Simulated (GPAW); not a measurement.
Computed results, one entry a study.

```
! title: A Ag chain with CO on top of one atom: relaxation, then transmission at several levels
! method: GPAW LCAO, PAW setups; Landauer transmission from Green's functions with principal layers (ASE), zero bias (and 2 further levels or steps)
! program: GPAW 26.7.0
! settings of one run: DZP basis, PBE, grid spacing 0.18 Å, smearing width 0.1 eV, energies (-2, 2, 0.025) eV, broadening 0.0001 eV, 1×1×2 SCF mesh, 11 k-points along the leads, period 10.64 Å, temperature 300 K, bias (0.1, 0.2, 0.5, 1, 1.5, 2) V
! cost: 7 runs, 84 min in all on 1 thread of Arm Neoverse N1, shared host (the runs of this entry)
! notes: The leads kept an estimated spacing and the cell its length, so the junction may be under some tension or compression. The geometry comes from the orbital basis, which tends to overbind, and kept the symmetry of the start, so a structure of lower symmetry may lie lower. The run had no spin polarisation, so a magnetic state, which chains and small molecules with open shells often have, wasn’t tested. The currents use the zero-bias T(E) throughout, which holds only while the bias is small against the distance to the nearest feature. Within about eight thermal energies of the Fermi level ln T(E) bends sharply from one computed energy to the next, or the lead’s channel count changes, so the thermal averages, above all the thermopower, rest on an interpolation that may be rough.
! conductance: 0.00406 G₀
! transmission at the Fermi level, mean of the spins: 0.00152
! open channels of the lead there: 1
CELL_PARAMETERS angstrom
9.00000 0.00000 0.00000
0.00000 9.00000 0.00000
0.00000 0.00000 39.90000
ATOMIC_POSITIONS crystal
Ag 0.50000 0.50000 0.03333
Ag 0.50000 0.50000 0.10000
Ag 0.50000 0.50000 0.16667
Ag 0.50000 0.50000 0.23333
Ag 0.50000 0.50000 0.30000
Ag 0.50000 0.50000 0.36667
Ag 0.53115 0.50000 0.43396
Ag 0.45011 0.50000 0.50000
C 0.69347 0.50000 0.50000
O 0.82307 0.50000 0.50000
Ag 0.53115 0.50000 0.56604
Ag 0.50000 0.50000 0.63333
Ag 0.50000 0.50000 0.70000
Ag 0.50000 0.50000 0.76667
Ag 0.50000 0.50000 0.83333
Ag 0.50000 0.50000 0.90000
Ag 0.50000 0.50000 0.96667
```

[Logs are printed without paths, hosts, clocks, repeated set-up lines and the standing remarks that a program may print on its own settings, such as how far it seeks lower states.]

[Hosts, paths, dates, database ids (printed as entryN), source tags and the programs' standing remarks are cut or masked in the printed files.]
